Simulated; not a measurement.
# Simulated STM of Au(110)-(3x1)-Tl surface alloy, part 4 of 4

Aim: Tersoff-Hamann images and vacuum spectra of Au(110)-(3x1)-Tl surface alloy.

Plane-wave DFT, PBEsol, built-in PAW (the session's first sound run).

So far, work function, upper face (eV): step 2 (relaxation, PBEsol) 4.49; step 3 (band densities for the images, PBEsol) 4.47; step 4 (another functional: hamiltonian.xc = "lda") 4.74; step 5 (another functional: hamiltonian.xc = "rpbe") 4.19.

## Step 7: A changed input: basis.xc_grid = 1

Level of this step: plane-wave DFT, PBEsol, built-in PAW; Tersoff-Hamann images.

Another changed input: it repeats the earlier run that gave the images with basis.xc_grid to 1; its output block differs too.

File input.yaml:

```yaml
crystal:
  lattice:
    - [4.08, 0.0, 0.0]
    - [0.0, 8.6549870017, 0.0]
    - [0.0, 0.0, 23.2139913345]
  atoms:
    - { symbol: Au, position: [0.0, 1.7e-09, 0.3661584894] }
    - { symbol: Au, position: [0.0, 0.3333333317, 0.3661584894] }
    - { symbol: Au, position: [0.0, 0.6666666667, 0.3661584894] }
    - { symbol: Au, position: [0.5, 0.1666666667, 0.4282976456] }
    - { symbol: Au, position: [0.5, 0.5000000017, 0.4282976456] }
    - { symbol: Au, position: [0.5, 0.8333333317, 0.4282976456] }
    - { symbol: Au, position: [0.0, -0.0001980375, 0.4887413816] }
    - { symbol: Au, position: [0.0, 0.3335313709, 0.4887413816] }
    - { symbol: Au, position: [0.0, 0.6666666667, 0.4931456182] }
    - { symbol: Au, position: [0.5, 0.1666666667, 0.5554650502] }
    - { symbol: Au, position: [0.5, 0.5011379419, 0.5554766716] }
    - { symbol: Au, position: [0.5, 0.8321953915, 0.5554766716] }
    - { symbol: Au, position: [0.0, 0.0010984159, 0.6095772348] }
    - { symbol: Au, position: [0.0, 0.3322349174, 0.6095772348] }
    - { symbol: Tl, position: [0.0, 0.6666666667, 0.6354892347] }
kpoints:
  mp_grid: { grid: [14, 8, 1] }
hamiltonian:
  xc: pbesol
scf:
  occupations: { method: fermi_dirac, width: 0.05 }
  convergence: { dr2_threshold: 1.0e-09 }
  n_extra_bands: 30
efield:
  axis: 3
  dipole_correction: true
  ramp_position: 0.97
  ramp_width: 0.06
output:
  band_densities: [{ e_range: [-0.4, 0] }, { e_range: [0, 0.4] }]
  write_potential: true
  write_density: true
  volumetric_format: npy
basis:
  xc_grid: 1
```

Launch:

```console
> dft run input.yaml --threads 4 --pin off --max-ram 12288MiB --backend cpu --events-out ev --progress --plain --runs-dir out
```

Numbers of over 12 decimals in the logs are rounded to 6 here.

The log of the run:

```text
[...]
Crystal: 15 atoms, lattice volume = 819.741 Å³
Basis set: ecut = 420 eV, 15949 PW (Γ)
Bands: 170, of which v1, the nominal top of the filled ones, is band 140 counted from 1 (139 counted from 0)
Symmetry: 4 space group operations
[...]
k-points: 40 of 112
[...]
SCF iter   1: F=—  HF=-193390.282185 eV  |F-HF|=—  |Δ(HF+E_count)|=         —  Δρ=4.09e-3  dr2=3.67e-1  ethr=1.77e-3  p=0.082 e·Å  D=1.81e-2 V/Å  ΔV_dip=-0.42 eV  dr2_dipole=4.51e-2  V_vac-E_F(+/−)=4.33/4.75 eV  ⟨swp⟩=8.1  Hψ=30021  notcnv=0  defer=458
[...]
SCF iter  10: F=-193390.244400 eV  HF=-193390.244400 eV  |F-HF|=5.53e-10  |Δ(HF+E_count)|=   4.07e-9  Δρ=2.00e-7  dr2=3.43e-10  ethr=1.00e-12  p=0.113 e·Å  D=2.50e-2 V/Å  ΔV_dip=-0.58 eV  dr2_dipole=3.12e-11  V_vac-E_F(+/−)=4.47/5.05 eV  ⟨swp⟩=17.4  Hψ=30338  notcnv=0
SCF 1 converged in 10 iterations: F = -193390.244400 eV  dr2 = 3.43e-10
[...]
SCF converged after 10 iterations
Free energy (F): -193390.244400 eV
[...]
Internal energy: -193390.195409 eV  (E = F + TS)
E sigma→0 (E₀):  -193390.219904 eV
Entropy (-TS):   -0.048991 eV (-3.266 meV/atom)
Fermi energy:    3.034477 eV
Dipole field:    D = 0.024973 V/Å  (p = 0.113132 e·Å, saw-weighted, corrected)
Work function:   Φ+ = 4.4738 eV   Φ− = 5.0536 eV
[...]
--- Band table (eV; the first three rows and the last of 40) ---
  k-point 0: bands = [... 136 lower, 1.4120, 1.5033, 2.3113, 2.6644, 3.1930, 4.7141, 5.2884, 5.3802, ... 26 higher]
  k-point 1: bands = [... 136 lower, 1.4390, 1.4635, 2.2036, 2.7945, 3.3003, 4.5676, 5.2463, 5.4015, ... 26 higher]
  k-point 2: bands = [... 136 lower, 1.6037, 1.9865, 2.0538, 2.9740, 3.6380, 4.2446, 4.5208, 5.4129, ... 26 higher]
  k-point 39: bands = [... 136 lower, 2.1714, 2.5473, 2.6389, 2.8971, 3.1384, 3.5168, 3.9116, 4.2413, ... 26 higher]
--- Band densities, each state counted as filled ---
  window                                       electrons  max residual (eV)  cut levels
  e_range: [-0.4, 0]                            2.089286             3.8e-6           0
  e_range: [0, 0.4]                             2.142857             4.9e-5           0
```

Wall time 4.5 min (4 threads of Arm Neoverse V1, shared host); peak memory 6.6 GiB; 18 min of CPU time.

This step gave:

| Property | Result |
| --- | --- |
| energy at zero smearing | -193390.2199 eV |
| work function, upper face | 4.474 eV |
| work function, lower face | 5.054 eV |
| dipole along the normal | 0.1131 e·Å |
| decay constant at -0.4 V | 1.185 Å⁻¹ |
| decay constant at +0.4 V | 1.087 Å⁻¹ |
| step between the vacuum levels | -0.5797 eV |

Tip height over the top atom over a1 and a2. Constant current at the density 3.999e-05 e/Å^3, sample bias -0.4 V.

Ten even steps from '0' (2.07 Å) to '9' (3.49 Å), each cell a mean:
```
555554444433333333333444445555
555555555444443334444455555555
666666666555544444555566666666
888877777666666566666677777888
998888888777776667777788888889
999999988888777777788888999999
999999999888887778888899999999
999999999888887778888899999999
999999988888777777788888999999
888888888777766666777788888888
888777777666665556666677777788
666666665555544444555556666666
555555554444433333444445555555
555544444433333333333444444555
444444433332222222223333444444
444333333222111111122233333344
333333222211100000111222233333
332222221110000000001112222223
332222221110000000001112222223
333333222211100000111222233333
444333333222111111122233333344
444444433332222222223333444444
```
Columns: a1 from 0 to 0.967; rows upwards: a2 from 0 to 0.967.

Tip height over the top atom over a1 and a2. Constant current at the density 7.946e-05 e/Å^3, sample bias +0.4 V.

Values in Å, 12 rows by 16 columns, each cell a mean:
```
2.87 2.86 2.83 2.78 2.72 2.65 2.59 2.54 2.53 2.56 2.62 2.68 2.75 2.80 2.84 2.87
3.12 3.11 3.08 3.03 2.97 2.90 2.83 2.79 2.77 2.81 2.86 2.93 3.00 3.05 3.09 3.12
3.37 3.36 3.33 3.29 3.23 3.17 3.10 3.06 3.05 3.08 3.13 3.20 3.26 3.31 3.35 3.37
3.49 3.47 3.45 3.40 3.35 3.29 3.23 3.19 3.17 3.20 3.26 3.32 3.38 3.43 3.46 3.48
3.46 3.44 3.41 3.37 3.32 3.25 3.19 3.15 3.14 3.17 3.22 3.28 3.34 3.39 3.43 3.45
3.29 3.27 3.24 3.20 3.14 3.08 3.01 2.97 2.95 2.98 3.04 3.11 3.17 3.22 3.26 3.28
3.01 3.00 2.96 2.92 2.86 2.79 2.72 2.67 2.66 2.69 2.75 2.82 2.89 2.94 2.98 3.00
2.80 2.79 2.75 2.71 2.65 2.58 2.51 2.46 2.45 2.48 2.54 2.61 2.68 2.73 2.77 2.79
2.67 2.66 2.63 2.58 2.52 2.45 2.37 2.32 2.31 2.34 2.41 2.48 2.55 2.60 2.65 2.67
2.61 2.59 2.56 2.51 2.44 2.37 2.29 2.24 2.22 2.26 2.33 2.40 2.48 2.54 2.58 2.60
2.63 2.61 2.58 2.53 2.47 2.39 2.32 2.26 2.25 2.28 2.35 2.43 2.50 2.56 2.60 2.62
2.71 2.70 2.67 2.62 2.56 2.49 2.42 2.37 2.36 2.39 2.45 2.52 2.59 2.65 2.69 2.71
```
Columns: a1 from 0 to 0.967; rows upwards: a2 from 0 to 0.967.

```csv
quantity,this run,earlier run,difference
"work function, upper face (eV)",4.474,4.474,6.1e-12
"work function, lower face (eV)",5.054,5.054,-3.9e-12
dipole along the normal (e·Å),0.1131,0.1131,-1.9e-12
decay constant at -0.4 V (Å⁻¹),1.185,1.185,1.5e-13
"corrugation at -0.4 V, setpoint from 3 Å (Å)",1.445,1.445,2.9e-12
decay constant at +0.4 V (Å⁻¹),1.087,1.087,3.4e-12
"corrugation at +0.4 V, setpoint from 3 Å (Å)",1.299,1.299,2.6e-12
```

Nothing in the table moves by 0.01 in its unit (for the dipole 0.5 % and 5e-5 e·Å).

## Step 8: What came out

| Quantity | Value |
| --- | --- |
| work function | 4.47 eV |
| filled states, sample bias -0.05 V, setpoint the mean density at 3 Å | corrugation 1.4 Å, highest over Tl |
| filled states, sample bias -0.05 V, setpoint the mean density at 4.5 Å | corrugation 1.0 Å, highest over Tl |
| filled states, sample bias -0.4 V, setpoint the mean density at 3 Å | corrugation 1.4 Å, highest over Tl |
| filled states, sample bias -0.4 V, setpoint the mean density at 4.5 Å | corrugation 1.1 Å, highest over Tl |
| filled states, sample bias -1.2 V, setpoint the mean density at 3 Å | corrugation 0.81 Å, highest over Tl |
| filled states, sample bias -1.2 V, setpoint the mean density at 4.5 Å | corrugation 0.55 Å, highest over Tl |
| empty states, sample bias +0.05 V, setpoint the mean density at 3 Å | corrugation 1.5 Å, highest over Tl |
| empty states, sample bias +0.05 V, setpoint the mean density at 4.5 Å | corrugation 1.5 Å, highest over Tl |
| empty states, sample bias +0.4 V, setpoint the mean density at 3 Å | corrugation 1.3 Å, highest over Tl |
| empty states, sample bias +0.4 V, setpoint the mean density at 4.5 Å | corrugation 0.90 Å, highest over Tl |
| empty states, sample bias +1.2 V, setpoint the mean density at 3 Å | corrugation 1.1 Å, highest over Tl |
| empty states, sample bias +1.2 V, setpoint the mean density at 4.5 Å | corrugation 0.66 Å, highest over Tl |

**Reading.** The bright spots lie over Tl in the filled states and over Tl in the empty states, with corrugations from 0.55 to 1.5 Å. Between 3 and 5 Å the density falls as exp(−2κz) with κ from 1.07 to 1.34 Å⁻¹, so the current drops by a factor of 8.6 to 14 per ångström. Windows of 0.1 eV or less hold few states of the mesh, so their images are sensitive to sampling. The Tersoff-Hamann model takes an s-wave tip and leaves out forces between tip and sample. The in-plane cell was held at the value typed in, not relaxed. Spin-orbit coupling is left out, which matters for the bands of elements this heavy.

[Logs are printed without paths, hosts, clocks, repeated set-up lines and the standing remarks that a program may print on its own settings, such as how far it seeks lower states.]

[Hosts, paths, dates, database ids (printed as entryN), source tags and the programs' standing remarks are cut or masked in the printed files.]
